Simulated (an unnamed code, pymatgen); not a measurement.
# KAl3: diffraction from a script

Wanted: positions, intensities and indices of the lines of KAl3. A made-up structure: cell and coordinates come from a r2SCAN relaxation of a made-up starting structure.

Library: pymatgen 2026.9.24; kinematic powder X-ray diffraction, neutral independent atoms without anomalous dispersion, Lorentz-polarisation factor of an unpolarised beam without monochromator. For the neutron runs: kinematic powder neutron diffraction, constant wavelength, bound coherent scattering lengths of natural elements, Lorentz factor 1/(sin² θ cos θ), nuclear scattering alone.

## Run 1: Fe Kα (mean) X-rays, λ = 1.93735 Å

File sample.cif:

```cif
data_sample
_cell_length_a 7.72333
_cell_length_b 7.72333
_cell_length_c 4.42705
_cell_angle_alpha 90.0000
_cell_angle_beta 90.0000
_cell_angle_gamma 120.0000
_space_group_name_H-M_alt 'P6_3/mmc'
_space_group_IT_number 194
loop_
_space_group_symop_operation_xyz
  'x,y,z'
  '-x,-y,-z'
  'x-y,x,z+1/2'
  '-x+y,-x,-z+1/2'
  '-y,x-y,z'
  'y,-x+y,-z'
  '-x,-y,z+1/2'
  'x,y,-z+1/2'
  '-x+y,-x,z'
  'x-y,x,-z'
  'y,-x+y,z+1/2'
  '-y,x-y,-z+1/2'
  '-y,-x,-z+1/2'
  'y,x,z+1/2'
  '-x,-x+y,-z'
  'x,x-y,z'
  '-x+y,y,-z+1/2'
  'x-y,-y,z+1/2'
  'y,x,-z'
  '-y,-x,z'
  'x,x-y,-z+1/2'
  '-x,-x+y,z+1/2'
  'x-y,-y,-z'
  '-x+y,y,z'
loop_
_atom_site_label
_atom_site_type_symbol
_atom_site_fract_x
_atom_site_fract_y
_atom_site_fract_z
_atom_site_occupancy
  K1 K 0.333333 0.666667 0.750000 1
  Al1 Al 0.12037 0.87963 0.250000 1
```

Contents of run.py:

```python
from pymatgen.analysis.diffraction.xrd import XRDCalculator
from pymatgen.io.cif import CifParser

s = CifParser("sample.cif", occupancy_tolerance=1.01).parse_structures(primitive=False)[0]
print(s.composition.formula, "|", len(s), "sites | density %.3f g/cm^3" % s.density)
calc = XRDCalculator(wavelength="FeKa", debye_waller_factors={"K": 0.65, "Al": 0.55})
pat = calc.get_pattern(s, two_theta_range=(5, 100))
from math import pi
print("  2theta        Q        d        I  hkl")
for tt, d, i, hkls in zip(pat.x, pat.d_hkls, pat.y, pat.hkls):
    if i >= 0.5:
        print(f"{tt:8.3f} {2 * pi / d:8.4f} {d:8.4f} {i:8.2f}  " + " ".join("(" + " ".join(map(str, h["hkl"])) + ")x%d" % h["multiplicity"] for h in hkls))
```

```console
$ python run.py
```

```text
K2 Al6 | 8 sites | density 1.743 g/cm^3
  2theta        Q        d        I  hkl
  16.654   0.9394   6.6886    36.42  (1 0 -1 0)x6
  29.055   1.6271   3.8617    21.91  (2 -1 -1 0)x6
  30.424   1.7020   3.6917    22.53  (1 0 -1 1)x12
  33.674   1.8788   3.3443    26.00  (2 0 -2 0)x6
  42.570   2.3546   2.6685   100.00  (2 0 -2 1)x12
  45.060   2.4854   2.5281    27.47  (3 -1 -2 0)x12
  51.904   2.8385   2.2135    18.07  (0 0 0 2)x2
  54.898   2.9899   2.1014     2.83  (1 0 -1 2)x12
  58.217   3.1554   1.9913    24.19  (3 0 -3 1)x12
  60.223   3.2541   1.9308     7.48  (4 -2 -2 0)x6
  60.585   3.2718   1.9204     4.43  (2 -1 -1 2)x12
  62.956   3.3870   1.8551     2.46  (4 -1 -3 0)x12
  63.308   3.4040   1.8458     7.44  (2 0 -2 2)x12
  68.966   3.6724   1.7109    27.43  (4 -1 -3 1)x24
  70.803   3.7575   1.6721     3.10  (4 0 -4 0)x6
  71.135   3.7729   1.6654    13.01  (3 -1 -2 2)x24
  76.522   4.0167   1.5643     0.90  (4 0 -4 1)x12
  78.289   4.0947   1.5345     3.95  (5 -2 -3 0)x12
  83.161   4.3048   1.4596     2.73  (5 -1 -4 0)x12
  83.477   4.3182   1.4551     5.53  (4 -2 -2 2)x12
  83.845   4.3337   1.4498     3.23  (5 -2 -3 1)x24
  84.476   4.3602   1.4410     0.85  (1 0 -1 3)x12
  85.891   4.4192   1.4218     1.94  (4 -1 -3 2)x24
  88.663   4.5327   1.3862     1.25  (5 -1 -4 1)x24
  91.695   4.6539   1.3501    10.50  (2 0 -2 3)x12
  92.792   4.6969   1.3377     2.20  (5 0 -5 0)x6
  93.106   4.7092   1.3342     3.13  (4 0 -4 2)x12
  97.620   4.8812   1.2872     8.55  (6 -3 -3 0)x6
  98.306   4.9067   1.2805     1.05  (5 0 -5 1)x12
```

Time and hardware: 2 s on 4 threads of Arm Neoverse N1 (shared host), peak memory 0.18 GiB.

29 lines are printed; the strongest is 201 at 42.57° (d = 2.668 Å).

## Run 2: neutrons of λ = 2.52 Å

Contents of run.py:

```python
from pymatgen.analysis.diffraction.neutron import NDCalculator
from pymatgen.io.cif import CifParser

s = CifParser("sample.cif", occupancy_tolerance=1.01).parse_structures(primitive=False)[0]
print(s.composition.formula, "|", len(s), "sites | density %.3f g/cm^3" % s.density)
calc = NDCalculator(wavelength=2.52)
pat = calc.get_pattern(s, two_theta_range=(5, 150))
from math import pi
print("  2theta        Q        d        I  hkl")
for tt, d, i, hkls in zip(pat.x, pat.d_hkls, pat.y, pat.hkls):
    if i >= 1:
        print(f"{tt:8.3f} {2 * pi / d:8.4f} {d:8.4f} {i:8.2f}  " + " ".join("(" + " ".join(map(str, h["hkl"])) + ")x%d" % h["multiplicity"] for h in hkls))
```

```console
$ python run.py
```

```text
K2 Al6 | 8 sites | density 1.743 g/cm^3
  2theta        Q        d        I  hkl
  21.717   0.9394   6.6886    34.55  (1 0 -1 0)x6
  38.087   1.6271   3.8617     7.54  (2 -1 -1 0)x6
  39.913   1.7020   3.6917     6.85  (1 0 -1 1)x12
  44.266   1.8788   3.3443    18.90  (2 0 -2 0)x6
  56.352   2.3546   2.6685   100.00  (2 0 -2 1)x12
  59.789   2.4854   2.5281    29.76  (3 -1 -2 0)x12
  69.393   2.8385   2.2135    25.87  (0 0 0 2)x2
  70.052   2.8621   2.1953     4.24  (3 -1 -2 1)x24
  73.681   2.9899   2.1014     8.37  (1 0 -1 2)x12
  78.509   3.1554   1.9913    51.15  (3 0 -3 1)x12
  81.471   3.2541   1.9308    11.43  (4 -2 -2 0)x6
  82.008   3.2718   1.9204     4.67  (2 -1 -1 2)x12
  85.565   3.3870   1.8551     3.90  (4 -1 -3 0)x12
  86.097   3.4040   1.8458    14.59  (2 0 -2 2)x12
  94.857   3.6724   1.7109    63.56  (4 -1 -3 1)x24
  97.793   3.7575   1.6721     8.01  (4 0 -4 0)x6
  98.329   3.7729   1.6654    34.24  (3 -1 -2 2)x24
 106.667   3.9999   1.5708     1.02  (3 0 -3 2)x12
 107.313   4.0167   1.5643     1.37  (4 0 -4 1)x12
 110.396   4.0947   1.5345    19.20  (5 -2 -3 0)x12
 119.371   4.3048   1.4596     8.25  (5 -1 -4 0)x12
 119.982   4.3182   1.4551    19.67  (4 -2 -2 2)x12
 120.698   4.3337   1.4498     9.46  (5 -2 -3 1)x24
 121.942   4.3602   1.4410     2.02  (1 0 -1 3)x12
 124.799   4.4192   1.4218     7.26  (4 -1 -3 2)x24
 130.728   4.5327   1.3862     7.51  (5 -1 -4 1)x24
 137.901   4.6539   1.3501    62.82  (2 0 -2 3)x12
 140.747   4.6969   1.3377    14.37  (5 0 -5 0)x6
 141.594   4.7092   1.3342    20.38  (4 0 -4 2)x12
```

Time and hardware: 2.1 s on 4 threads of Arm Neoverse N1, on a shared host, peak memory 0.18 GiB.

29 lines are printed; the strongest is 201 at 56.35° (d = 2.668 Å).

**Reading.** The cell of run 1 is hexagonal, P6_3/mmc. In the true structure no condition holds for general hkl: the lattice is primitive. Further conditions: hhl: l=2n (conditions on zones mark glide planes, those on rows screw axes). Absences alone leave P31c, P-31c, P6_3mc, P-62c and P6_3/mmc; intensities must choose among them. pymatgen writes hexagonal indices with four numbers and prints one member of each family of equal d, which need not be the member that the centring allows; its multiplicities count absent members too.

[Logs are printed without paths, hosts, clocks, repeated set-up lines and the standing remarks that a program may print on its own settings, such as how far it seeks lower states.]

[A formula made up here can match a known compound.]
